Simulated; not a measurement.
## Meshes and cutoff for the phonons of ScB (built on the sites of a database entry of LaIn)

Wanted: convergence of the phonons of ScB (built on the sites of a database entry of LaIn) against cost.

Main program and level: unnamed code; DFT LDA, scalar-relativistic, plane waves, PAW.

The structure was built from a prototype and need not be the compound's stable phase.

### 1. The structure

Symmetry: Pm-3m, No. 221, cubic system. Conventional cell: a = 2.903 Å, b = 2.903 Å, c = 2.903 Å, α = 90.00°, β = 90.00°, γ = 90.00°. Nearest to Sc lie 8 B at 2.51 Å. Nearest to B lie 8 Sc at 2.51 Å. Farther neighbours are not listed.

### 2. Relaxing to small forces for the phonons

Phonons need a cell at rest on their own settings, so the relaxation is repeated with tight tolerances on forces and stress, using the mesh and the filling of the phonon run that follows.

Contents of input.yaml:

```yaml
crystal:
  lattice:
    - [2.903057604, 0.0, 0.0]
    - [0.0, 2.903057604, 0.0]
    - [0.0, 0.0, 2.903057604]
  atoms:
    - { symbol: Sc, position: [0.5, 0.5, 0.5] }
    - { symbol: B, position: [0.0, 0.0, 0.0] }
kpoints:
  mp_grid: { grid: [12, 12, 12] }
hamiltonian:
  xc: lda
scf:
  occupations: { method: methfessel_paxton, width: 0.15 }
output:
  forces: true
  stress: true
  eigenvalues: true
  write_density: true
  write_potential: true
  elf: true
  volumetric_format: npy
relax:
  adjacent_minimum: "off"
  f_tol: 0.001
  max_steps: 60
  cell: { stress_tol: 0.01 }
```

Launch:

```console
> dft run input.yaml --threads 8 --pin off --max-ram 14336MiB --backend cpu --events-out ev --progress --plain --runs-dir out
```

Numbers of over 12 decimals in the logs are rounded to 6 here.

Log:

```text
Engine: dft, x86_64-unknown-linux-gnu
Pseudopotentials: kind: paw
Pseudopotential: Sc, paw, valence charge 11, recommended cutoff 420 eV (normal), Sc.paw
Pseudopotential: B, paw, valence charge 3, recommended cutoff 420 eV (normal), B.paw
Functional definition: SPW92
  exchange = slater_x
  correlation = pw_c
Crystal: 2 atoms, lattice volume = 24.466 Å³
Basis set: ecut = 420 eV, 461 PW (Γ)
[...]
--- Relaxed structure (1 steps of the walk, 1 accepted, 1 SCFs on fresh bases) ---
  F+E_penalty+E_count = -2238.87061480 eV   max|allowed force component| = 1.019e-30 eV/Å   (the final SCF, on the basis selected at the relaxed cell)
  cell:  # Å, volume = 24.4662 Å³
    - [2.903057604, 0.0, 0.0]
    - [0.0, 2.903057604, 0.0]
    - [0.0, 0.0, 2.903057604]
  atoms:
    - { symbol: Sc, position: [0.5, 0.5, 0.5] }
    - { symbol: B, position: [0.0, 0.0, 0.0] }
[key lines of the parts left out:]
SCF converged after 4 iterations
Free energy (F): -2238.870615 eV
Fermi energy:    12.498582 eV
P = ⅓ Tr σ = 0.0087 GPa (0.087 kbar)
```

Elapsed: 0.72 s, on 8 threads of Intel Xeon Platinum 8488C (Sapphire Rapids), shared host; peak memory 0.4 GiB.

Little changed from the start: no atom moved by 0.005 Å and no cell edge by 0.1 %.

Numbers from this step:

```yaml
pressure: 0.008660 GPa
volume_per_atom: 12.23 Å³
gap_on_the_k_mesh: 0 eV
```

Valence density in the ac plane at fractional y = 0.000, with atoms of B within 0.2 Å of it. It is the smooth field of the valence electrons, not physical close to the nuclei.

Values in e/Å³, 15 rows by 15 columns:
```
0.40 0.51 0.64 0.60 0.46 0.34 0.26 0.23 0.23 0.26 0.34 0.46 0.60 0.64 0.51
0.62 0.64 0.63 0.53 0.41 0.31 0.25 0.22 0.22 0.25 0.31 0.41 0.53 0.63 0.64
0.62 0.60 0.53 0.44 0.34 0.27 0.22 0.20 0.20 0.22 0.27 0.34 0.44 0.53 0.60
0.48 0.46 0.41 0.34 0.28 0.23 0.19 0.18 0.18 0.19 0.23 0.28 0.34 0.41 0.46
0.35 0.34 0.31 0.27 0.23 0.19 0.17 0.16 0.16 0.17 0.19 0.23 0.27 0.31 0.34
0.27 0.26 0.25 0.22 0.19 0.17 0.16 0.15 0.15 0.16 0.17 0.19 0.22 0.25 0.26
0.23 0.23 0.22 0.20 0.18 0.16 0.15 0.14 0.14 0.15 0.16 0.18 0.20 0.22 0.23
0.23 0.23 0.22 0.20 0.18 0.16 0.15 0.14 0.14 0.15 0.16 0.18 0.20 0.22 0.23
0.27 0.26 0.25 0.22 0.19 0.17 0.16 0.15 0.15 0.16 0.17 0.19 0.22 0.25 0.26
0.35 0.34 0.31 0.27 0.23 0.19 0.17 0.16 0.16 0.17 0.19 0.23 0.27 0.31 0.34
0.48 0.46 0.41 0.34 0.28 0.23 0.19 0.18 0.18 0.19 0.23 0.28 0.34 0.41 0.46
0.62 0.60 0.53 0.44 0.34 0.27 0.22 0.20 0.20 0.22 0.27 0.34 0.44 0.53 0.60
0.62 0.64 0.63 0.53 0.41 0.31 0.25 0.22 0.22 0.25 0.31 0.41 0.53 0.63 0.64
0.40 0.51 0.64 0.60 0.46 0.34 0.26 0.23 0.23 0.26 0.34 0.46 0.60 0.64 0.51
0.25 0.40 0.62 0.62 0.48 0.35 0.27 0.23 0.23 0.27 0.35 0.48 0.62 0.62 0.40
```
Columns run along a (2.9 Å), rows up along c (2.9 Å). Atoms in or near the plane, at fractional coordinates: B at (0.00, 0.00).

ELF in the ac plane at fractional y = 0.000, with atoms of B within 0.2 Å of it. It is the smooth field of the valence electrons, not physical close to the nuclei.

Values, 15 rows by 15 columns:
```
0.01 0.05 0.32 0.64 0.76 0.74 0.67 0.60 0.60 0.67 0.74 0.76 0.64 0.32 0.05
0.23 0.32 0.53 0.71 0.75 0.71 0.62 0.55 0.55 0.62 0.71 0.75 0.71 0.53 0.32
0.60 0.64 0.71 0.74 0.72 0.63 0.52 0.44 0.44 0.52 0.63 0.72 0.74 0.71 0.64
0.76 0.76 0.75 0.72 0.64 0.51 0.38 0.31 0.31 0.38 0.51 0.64 0.72 0.75 0.76
0.75 0.74 0.71 0.63 0.51 0.36 0.25 0.19 0.19 0.25 0.36 0.51 0.63 0.71 0.74
0.69 0.67 0.62 0.52 0.38 0.25 0.16 0.12 0.12 0.16 0.25 0.38 0.52 0.62 0.67
0.62 0.60 0.55 0.44 0.31 0.19 0.12 0.09 0.09 0.12 0.19 0.31 0.44 0.55 0.60
0.62 0.60 0.55 0.44 0.31 0.19 0.12 0.09 0.09 0.12 0.19 0.31 0.44 0.55 0.60
0.69 0.67 0.62 0.52 0.38 0.25 0.16 0.12 0.12 0.16 0.25 0.38 0.52 0.62 0.67
0.75 0.74 0.71 0.63 0.51 0.36 0.25 0.19 0.19 0.25 0.36 0.51 0.63 0.71 0.74
0.76 0.76 0.75 0.72 0.64 0.51 0.38 0.31 0.31 0.38 0.51 0.64 0.72 0.75 0.76
0.60 0.64 0.71 0.74 0.72 0.63 0.52 0.44 0.44 0.52 0.63 0.72 0.74 0.71 0.64
0.23 0.32 0.53 0.71 0.75 0.71 0.62 0.55 0.55 0.62 0.71 0.75 0.71 0.53 0.32
0.01 0.05 0.32 0.64 0.76 0.74 0.67 0.60 0.60 0.67 0.74 0.76 0.64 0.32 0.05
0.02 0.01 0.23 0.60 0.76 0.75 0.69 0.62 0.62 0.69 0.75 0.76 0.60 0.23 0.01
```
Columns run along a (2.9 Å), rows up along c (2.9 Å). Atoms in or near the plane, at fractional coordinates: B at (0.00, 0.00).

Electrostatic potential energy in the ac plane at fractional y = 0.000, with atoms of B within 0.2 Å of it. With pseudopotentials it is smooth inside the atoms' cores, unlike the true potential.

Ten even steps from '_' (-49 eV) to '@' (15 eV):
```
____::**%%@@@@@@@@@@@@%%**::__
..::==##%%@@@@@@@@@@@@%%##==::
++**##%%@@@@@@@@@@@@@@@@%%##**
%%%%%%@@@@@@@@@@@@@@@@@@@@%%%%
@@@@@@@@@@@@@@@@@@@@@@@@@@@@@@
@@@@@@@@@@@@@@@@@@@@@@@@@@@@@@
@@@@@@@@@@@@@@@@@@@@@@@@@@@@@@
@@@@@@@@@@@@@@@@@@@@@@@@@@@@@@
@@@@@@@@@@@@@@@@@@@@@@@@@@@@@@
@@@@@@@@@@@@@@@@@@@@@@@@@@@@@@
%%%%%%@@@@@@@@@@@@@@@@@@@@%%%%
++**##%%@@@@@@@@@@@@@@@@%%##**
..::==##%%@@@@@@@@@@@@%%##==::
____::**%%@@@@@@@@@@@@%%**::__
____..++%%@@@@@@@@@@@@%%++..__
```
Columns run along a (2.9 Å; values clipped at the 3rd and 97th percentile), rows up along c (2.9 Å). Atoms in or near the plane, at fractional coordinates: B at (0.00, 0.00).

The forces vanish by symmetry and the pressure is 0.009 GPa, within the tolerances set. The cell now holds 12.23 Å³/atom.

### 3. Phonons on a q mesh

Stability and thermal properties need the whole zone. Linear response on a 4×4×4 q mesh gives force constants as far as a supercell of that size would.

input.yaml, the sections that differ from step 2:

```yaml
output:
  eigenvalues: true
phonons:
  method: dfpt
  qmesh: [4, 4, 4]
  temperatures: { t_max: 1000, t_step: 50 }
  qpath:
    path:
      - [[0.0, 0.0, 0.0], [0.0, 0.5, 0.0], [0.5, 0.5, 0.0], [0.0, 0.0, 0.0], [0.5, 0.5, 0.5], [0.0, 0.5, 0.0]]
      - [[0.5, 0.5, 0.5], [0.5, 0.5, 0.0]]
    npoints: 10
# crystal, kpoints, hamiltonian, scf: as in step 2
# relax: removed
```

Log:

```text
[...]
Crystal: 2 atoms, lattice volume = 24.466 Å³
Basis set: ecut = 420 eV, 461 PW (Γ), exchange–correlation on 40×40×40 points (8 copies of the dense FFT grid, shifted against one another)
Bands: 11, of which v1, the nominal top of the filled ones, is band 7 counted from 1 (6 counted from 0)
Symmetry: 48 space group operations
k-points: 84 of 1728
[...]
SCF iter   1: F=—  HF=-2238.890431 eV  |F-HF|=—  |Δ(HF+E_count)|=         —  Δρ=1.38e-2  dr2=8.27e-2  ethr=1.77e-3  ⟨swp⟩=3.9  Hψ=4573  notcnv=0
[...]
SCF iter   7: F=-2238.870615 eV  HF=-2238.870615 eV  |F-HF|=3.18e-12  |Δ(HF+E_count)|=  1.39e-10  S|Δr|=    0.00e0  Δρ=9.47e-8  dr2=3.12e-12  ethr=1.00e-12  ⟨swp⟩=5.2  Hψ=3270  notcnv=0
SCF 1 converged in 7 iterations: F = -2238.870615 eV  dr2 = 3.12e-12
[...]
SCF iter   1: F=—  HF=-2238.870615 eV  |F-HF|=—  |Δ(HF+E_count)|=         —  Δρ=3.65e-7  dr2=1.57e-11  ethr=1.38e-8  ⟨swp⟩=3.0  Hψ=7024  notcnv=0
eigensolver tolerance schedule: the retry pair's looser diagonalisation over-reported the residual by 122645.26 of it (diagonalisation noise at 1.20 of the residual, at the tolerance the schedule requests for it); recorded, not acted on — ethr = c·dr2/N_el stays at c = 1.0e-1
[...]
SCF iter   2: F=-2238.870615 eV  HF=-2238.870615 eV  |F-HF|=4.55e-12  |Δ(HF+E_count)|=   1.57e-9  S|Δr|=    0.00e0  Δρ=2.10e-7  dr2=3.99e-12  ethr=1.00e-12  ⟨swp⟩=1.4  Hψ=2851  notcnv=0
SCF 2 converged in 2 iterations: F = -2238.870615 eV  dr2 = 3.99e-12
phonons: the bands overlap, so this run is a metal and interpolates without the dipole-dipole term. If the crystal is really an insulator or semiconductor, its LO-TO splitting is missing
NSCF: frozen V_eff on 84 k-points
[...]
DFPT response loops at q = (0, 0, 0) (fractional): preconditioner auto → Kerker (q_TF=auto, 2.486 Å⁻¹) (partly filled bands, converged f_vac=0.000); β = 1.00, the filter's whole step (`scf.mixing.beta` (0.50) is not read by the response loops under this deck's `scf.mixing.preconditioner`; to damp them name `kerker` or `kerker_dos`, under which they read `scf.mixing.beta`, and type it under 1.00, their step now; both keys bind the ground state too); Broyden in place of MSR1
[...]
SCF converged after 7 iterations
[...]
Free energy (F): -2238.870615 eV
[...]
Internal energy: -2238.870781 eV  (E = F + TS)
E sigma→0 (E₀):  -2238.870657 eV
Entropy (-TS):   0.000166 eV (0.083 meV/atom)
Fermi energy:    12.498582 eV
[...]
--- Band table (eV; the first three rows and the last of 84) ---
  k-point 0: bands = [... 3 lower, -14.4816, 2.7120, 11.8995, 11.8995, 15.4041, 15.4041, 15.4041, 16.8553]
  k-point 1: bands = [... 3 lower, -14.4767, 2.8428, 11.7696, 11.9555, 15.0260, 15.0260, 15.3714, 16.8720]
  k-point 2: bands = [... 3 lower, -14.4634, 3.2230, 11.2726, 12.1140, 14.3770, 14.3770, 15.5055, 16.9180]
  k-point 83: bands = [... 3 lower, -14.9668, 8.5687, 8.5687, 8.5687, 10.3918, 18.2716, 18.2716, 20.1139]
--- Phonons (Γ-DFPT): 2 representative perturbations + reference (Σ response iterations 6) ---
  ASR residual: 7.503e-5 → 0.000e0 eV/Å²; symmetrization residual: 4.710e-8 eV/Å²
  ASR residual per site (eV/Å²): 7.50e-5 9.64e-6
  Γ frequencies (cm⁻¹): 0.00 0.00 0.00 359.78 359.78 359.78
--- Phonons (arbitrary-q DFPT): 10 irreducible q on the 4×4×4 mesh ---
  q = [0.0000, 0.0000, 0.0000] (star 1, of the zone-centre solve; hermiticity 2.27e-8, symmetrization 7.52e-13): -0.00 0.00 0.00 359.78 359.78 359.78
  q = [0.0000, 0.0000, 0.2500] (star 6, 4 solved perturbations in 1848 linear systems a pass and spin channel, the states on 588 of 1728 k-point pairs; hermiticity 5.73e-8, symmetrization 2.32e-13): 130.59 130.59 205.95 353.49 353.49 432.63
[...]
q = [0.0000, 0.2500, -0.5000] (star 12, 6 solved perturbations on 588 of 1728 k-point pairs; hermiticity 4.51e-8, symmetrization 8.84e-10): 134.60 162.31 224.20 368.64 469.66 496.18
[...]
sum rule: each row above includes the acoustic sum rule's correction from the zone centre's row sums; it moved no ω² by more than (0.67 cm⁻¹)²
  mesh force constants: q→R imaginary residual 3.63e-18; ASR residual 7.503e-5 → 0.000e0 eV/Å²; symmetrization residual 7.105e-15 eV/Å²
  interpolated dispersion: 62 rows × 6 modes
  density of states and harmonic sums: on the 24×24×24 q-mesh, interpolated from the force constants of a 4×4×4 supercell (no non-analytic term)
  largest difference from the sums on the solved wave vectors: F 9.17e-3 eV, S 1.32e-5 and C_V 4.02e-6 eV/K
  zero-point energy: 0.114674 eV/cell   skipped modes (ω ≤ 0): 3   left out of the sums: 3.62e-5 of the cell's modes: C_V's classical limit lies that fraction below 3 k_B per atom; for a crystal, a wire or a layer, F and S can be off by more, and a phonons.interpolated_qmesh denser along its periods is the remedy for the sampling
```

Run time: 42 s. Hardware: 8 threads; peak memory 1.1 GiB.

The column dr2 measures how far the density is from self-consistency, as an energy; F and HF (Harris–Foulkes) agree once it is small.

This step gave:

* sum-rule residual before enforcement: 7.50e-5 eV/Å²
* lowest frequency on the path: 0 cm⁻¹
* point group: m-3m
* highest frequency on the path or at a solved wavevector: 532.9 cm⁻¹
* mean frequency: 308.3 cm⁻¹
* Debye temperature (second moment): 631 K
* logarithmic mean frequency: 269.6 cm⁻¹
* highest optical mode at the zone centre (no LO-TO term): 359.8 cm⁻¹
* lowest optical zone-centre mode: 359.8 cm⁻¹
* lowest mode on the q mesh (acoustic modes at Γ apart): 82.93 cm⁻¹
* zero-point energy per atom: 57.34 meV
* heat capacity at 300 K: 20.40 J/(mol atoms K)
* vibrational entropy at 300 K: 21.03 J/(mol atoms K)

Frequencies (cm⁻¹) solved at each irreducible wavevector; negative means imaginary. Frequencies by wavevector, by row:

```tsv
q in reciprocal lattice units	star	mode 1	mode 2	mode 3	mode 4	mode 5	mode 6
0 0 0	1	0	0	0	359.8	359.8	359.8
0 0 0.25	6	130.6	130.6	205.9	353.5	353.5	432.6
0 0 -0.5	3	177.9	177.9	349.1	351.7	351.7	457.5
0 0.25 0.25	12	82.9	139	261.2	359.8	433.1	450.9
0 0.25 -0.5	12	134.6	162.3	224.2	368.6	469.7	496.2
0 -0.5 -0.5	3	89.7	115.2	115.2	391.8	532.9	532.9
0.25 0.25 0.25	8	168.8	168.8	204.4	420.4	420.4	487.9
0.25 0.25 -0.5	12	93	243	251.8	358	496.4	508.9
0.25 -0.5 -0.5	6	218.9	218.9	239.6	425.4	511.4	511.4
-0.5 -0.5 -0.5	1	312.6	312.6	312.6	490.6	490.6	490.6
```

Interpolated from a 4×4×4 q mesh. Phonon branches along the path, in cm⁻¹:

```tsv
point	branch 1	branch 2	branch 3	branch 4	branch 5	branch 6
Γ	0	0	0	360	360	360
halfway	131	131	206	354	354	433
X	178	178	349	352	352	458
halfway	135	162	224	369	470	496
M	90	115	115	392	533	533
halfway	83	139	261	360	433	451
Γ	0	0	0	360	360	360
halfway	169	169	204	420	420	488
R	313	313	313	491	491	491
halfway	93	243	252	358	496	509
X	178	178	349	352	352	458
jump to R	313	313	313	491	491	491
halfway	219	219	240	425	511	511
M	90	115	115	392	533	533
```

The phonon branches as a text plot (rows in cm⁻¹):

```
    522 |            *****               ****     **         ****
    500 |           **    *                  *********    ***
    477 |         **       **           *    *  *     **  *
    455 |    ***** *       ***         *   **    *    * ** *
    433 |   *     *          **          **            *    **
    411 |                     *      ****         *           *
    389 |  *         *****     *    ***            *    *      **
    366 |***     ****     ***********               *
    344 |   ******                                   *****
    322 |        *                            **        *
    300 |                                    *  ***    *  *
    278 |     *   *                         *    * *  *    *
    255 |    *     *       ***             **    *****      *
    233 |                 *   *                     **       *
    211 |   *                        *******      *   *      *
    189 |       **  *    *     *         **            ***
    167 |     ** *** *              *   *               *     *
    144 |    *     **** *  ***  *      *           *   *       *
    122 |  **       * *** *   **                                *
    100 |            ********        **             * *         *
     78 | **                 *  ** **                *
     56 | *                   **
     33 |*                      ** *
     11 |                        **
         Γ      X      M          Γ            R        X|R     M
```

Symmetry leaves 10 wavevectors to solve. The lowest mode among them, the acoustic zeros apart, lies at q = (0, 0.25, 0.25) and is real, 82.9 cm⁻¹.

### 4. Another q mesh, q mesh 2×2×2

The q mesh is changed to 2×2×2, to see how far the force constants must reach.

Changes to input.yaml since step 3:

```diff
@@ -18,3 +18,3 @@
   method: dfpt
-  qmesh: [4, 4, 4]
+  qmesh: [2, 2, 2]
   temperatures: { t_max: 1000, t_step: 50 }
```

Log:

```text
[...]
Crystal: 2 atoms, lattice volume = 24.466 Å³
Basis set: ecut = 420 eV, 461 PW (Γ), exchange–correlation on 40×40×40 points (8 copies of the dense FFT grid, shifted against one another)
Bands: 11, of which v1, the nominal top of the filled ones, is band 7 counted from 1 (6 counted from 0)
Symmetry: 48 space group operations
k-points: 84 of 1728
[...]
SCF iter   1: F=—  HF=-2238.890431 eV  |F-HF|=—  |Δ(HF+E_count)|=         —  Δρ=1.38e-2  dr2=8.27e-2  ethr=1.77e-3  ⟨swp⟩=3.9  Hψ=4573  notcnv=0
[...]
SCF iter   7: F=-2238.870615 eV  HF=-2238.870615 eV  |F-HF|=3.18e-12  |Δ(HF+E_count)|=  1.39e-10  S|Δr|=    0.00e0  Δρ=9.47e-8  dr2=3.12e-12  ethr=1.00e-12  ⟨swp⟩=5.2  Hψ=3270  notcnv=0
SCF 1 converged in 7 iterations: F = -2238.870615 eV  dr2 = 3.12e-12
[...]
SCF iter   2: F=-2238.870615 eV  HF=-2238.870615 eV  |F-HF|=4.55e-12  |Δ(HF+E_count)|=   1.57e-9  S|Δr|=    0.00e0  Δρ=2.10e-7  dr2=3.99e-12  ethr=1.00e-12  ⟨swp⟩=1.4  Hψ=2851  notcnv=0
SCF 2 converged in 2 iterations: F = -2238.870615 eV  dr2 = 3.99e-12
[...]
SCF converged after 7 iterations
[...]
Free energy (F): -2238.870615 eV
[...]
Internal energy: -2238.870781 eV  (E = F + TS)
E sigma→0 (E₀):  -2238.870657 eV
Entropy (-TS):   0.000166 eV (0.083 meV/atom)
Fermi energy:    12.498582 eV
[...]
--- Band table (eV; the first three rows and the last of 84) ---
  k-point 0: bands = [... 3 lower, -14.4816, 2.7120, 11.8995, 11.8995, 15.4041, 15.4041, 15.4041, 16.8553]
  k-point 1: bands = [... 3 lower, -14.4767, 2.8428, 11.7696, 11.9555, 15.0260, 15.0260, 15.3714, 16.8720]
  k-point 2: bands = [... 3 lower, -14.4634, 3.2230, 11.2726, 12.1140, 14.3770, 14.3770, 15.5055, 16.9180]
  k-point 83: bands = [... 3 lower, -14.9668, 8.5687, 8.5687, 8.5687, 10.3918, 18.2716, 18.2716, 20.1139]
[...]
ASR residual: 7.503e-5 → 0.000e0 eV/Å²; symmetrization residual: 4.710e-8 eV/Å²
  ASR residual per site (eV/Å²): 7.50e-5 9.64e-6
  Γ frequencies (cm⁻¹): 0.00 0.00 0.00 359.78 359.78 359.78
--- Phonons (arbitrary-q DFPT): 4 irreducible q on the 2×2×2 mesh ---
[...]
interpolated dispersion: 62 rows × 6 modes
[...]
```

Elapsed: 8 s, on 8 threads; peak memory 0.68 GiB; 50 s of CPU time.

Numbers from this step:

```yaml
mean_frequency: 310.7 cm⁻¹
lowest_mode_on_the_q_mesh_acoustic_modes_at_gamma_apart: 89.71 cm⁻¹
```

Frequencies (cm⁻¹) solved at each irreducible wavevector; negative means imaginary. Frequencies by wavevector, by row:

```tsv
q in reciprocal lattice units	star	mode 1	mode 2	mode 3	mode 4	mode 5	mode 6
0 0 0	1	0	0	0	359.8	359.8	359.8
0 0 -0.5	3	177.9	177.9	349.1	351.7	351.7	457.5
0 -0.5 -0.5	3	89.7	115.2	115.2	391.8	532.9	532.9
-0.5 -0.5 -0.5	1	312.6	312.6	312.6	490.6	490.6	490.6
```

Interpolated from a 2×2×2 q mesh, rough between the solved points. Phonon branches along the path, in cm⁻¹:

```tsv
point	branch 1	branch 2	branch 3	branch 4	branch 5	branch 6
Γ	0	0	0	360	360	360
halfway	123	123	245	357	357	413
X	178	178	349	352	352	458
halfway	141	149	206	372	478	497
M	90	115	115	392	533	533
halfway	121	134	237	364	415	462
Γ	0	0	0	360	360	360
halfway	168	188	188	445	445	453
R	313	313	313	491	491	491
halfway	133	213	245	422	489	502
X	178	178	349	352	352	458
jump to R	313	313	313	491	491	491
halfway	227	227	230	444	516	516
M	90	115	115	392	533	533
```

The phonon branches as a text plot (rows in cm⁻¹):

```
    522 |            *****                                   ****
    500 |           *     *                ***********    ***
    477 |         **      ***            ****   **   ***  **
    455 |      *** *       ***          ***       *   * **  *
    433 |    **   *           *        *           **  *     *
    411 |   *                * *     ***             *        **
    389 |  *     *  *******   * *   *                 * *       *
    366 |*****    **       ********* **                *
    344 |     ****                  *                   **
    322 |        *                            **
    300 |     *                              *  **      * *
    278 |    *                              *    **    *   *
    255 |   *     *                        **     ***       *
    233 |          *         **                   ** **      *
    211 |                  **  *     **  **         ***
    189 |       *   *     *            **  *           ***
    167 |  *  ** ***                *   ***        *    *     *
    144 |    *     ****  * ***  *      *            *  *       *
    122 |   *       ***********      **              **        **
    100 | *           ****    **   *                            *
     78 |  *                    **  *
     56 |**                     *
     33 |*                       * *
     11 |                         *
         Γ      X      M          Γ            R        X|R     M
```

The mean frequency is 310.7 cm⁻¹, +2.4 cm⁻¹ against the base run.

The highest branch reaches 533 cm⁻¹ on this path, at M. No branch goes imaginary on this path.

[end of part 1 of 3]

[Logs are printed without paths, hosts, clocks, repeated set-up lines and the standing remarks that a program may print on its own settings, such as how far it seeks lower states.]

[Hosts, paths, dates, database ids (printed as entryN), source tags and the programs' standing remarks are cut or masked in the printed files.]
